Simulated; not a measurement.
# Y2CF2 monolayer: heat capacity C_V against temperature, fitted and tested on a withheld row

System: Y2CF2 monolayer, 1 C, 2 Y and 2 F in the cell. Cell as run: a = 3.534, b = 3.534, c = 33.200 Å, angles 90.0, 90.0, 120.0°, 5 atoms. From the study “Lattice dynamics of Y2CF2 monolayer”.

Method: DFT PBEsol, scalar-relativistic, plane waves, PAW. Settings shared by all rows: cutoff 420 eV, 12×12×1 k-mesh, 4×4×1 q-mesh, fixed occupations. Values taken over the cell's volume include its vacuum. The program's warnings: phonon interpolation lacks quadrupole term and symmetry narrowed by fft grid. Without the field, the optical modes at Γ span 124 to 611 cm⁻¹. In a sheet or slab the interpolated bending branch near Γ is rough, since the rotational sum rule isn't imposed. The starting cell was built on a prototype and not taken from a measurement. These are harmonic frequencies at zero temperature: anharmonic shifts, linewidths and thermal expansion are left out.

Harmonic thermodynamic functions per atom, from the density of states. Interpolated from a 4×4×1 q mesh.

Results; the value marked ? is withheld:

| temperature (K) | heat capacity C_V (J/mol-atom/K) |
| --- | --- |
| 0 | 0.00 |
| 100 | 10.37 |
| 200 | 18.39 |
| 300 | 21.45 |
| 400 | 22.82 |
| 500 | 23.53 |
| 600 | 23.94 |
| 700 | ? |
| 800 | 24.36 |
| 900 | 24.48 |
| 1000 | 24.56 |

Q: What heat capacity C_V should the row at temperature = 700 K hold? Fit a suitable law to the other rows.

**Law.** At high temperature the harmonic heat capacity approaches 3R as C_V = 3R (1 − Θ²/20T² + b/T⁴), a parabola in 1/T², with Θ the second-moment Debye temperature. Only rows above 0.85 × 3R are used. In symbols, C_V = c0 + c1 w + c2 w², w = 10⁴/T², with heat capacity C_V in J/mol-atom/K.

**Fit.** Least squares on 7 rows gives c0 = 24.9241, c1 = -36.8048 and c2 = 49.8652.

| temperature (K) | w | computed | fit | computed − fit |
| --- | --- | --- | --- | --- |
| 300 | 0.11111 | 21.45 | 21.450 | 0.000 |
| 400 | 0.0625 | 22.82 | 22.819 | 0.001 |
| 500 | 0.04 | 23.53 | 23.532 | -0.002 |
| 600 | 0.027778 | 23.94 | 23.940 | 0.000 |
| 800 | 0.015625 | 24.36 | 24.361 | -0.001 |
| 900 | 0.012346 | 24.48 | 24.477 | 0.003 |
| 1000 | 0.01 | 24.56 | 24.561 | -0.001 |

The intercept, 24.92, stands against 3R = 24.94 J/(mol K). From the linear term, Θ = √(−20 × 10⁴ c1 / c0) = 543 K.

**Prediction.** At temperature = 700 K, w = 0.020408, so the law predicts 24.194 J/mol-atom/K. The computed value is 24.19 J/mol-atom/K, within one unit of its last digit of the prediction. The row lies between fitted rows, so this is an interpolation. The miss is of the size of the rounding of the printed values.

Run time: 6.6 min on 8 threads of Arm Neoverse V2, shared host (DFPT phonons, PBEsol, Y2CF2, 5 atoms, k-mesh 12×12×1, cutoff 420 eV, q-mesh 4×4×1).

[Hosts, paths, dates, database ids (printed as entryN), source tags and the programs' standing remarks are cut or masked in the printed files.]
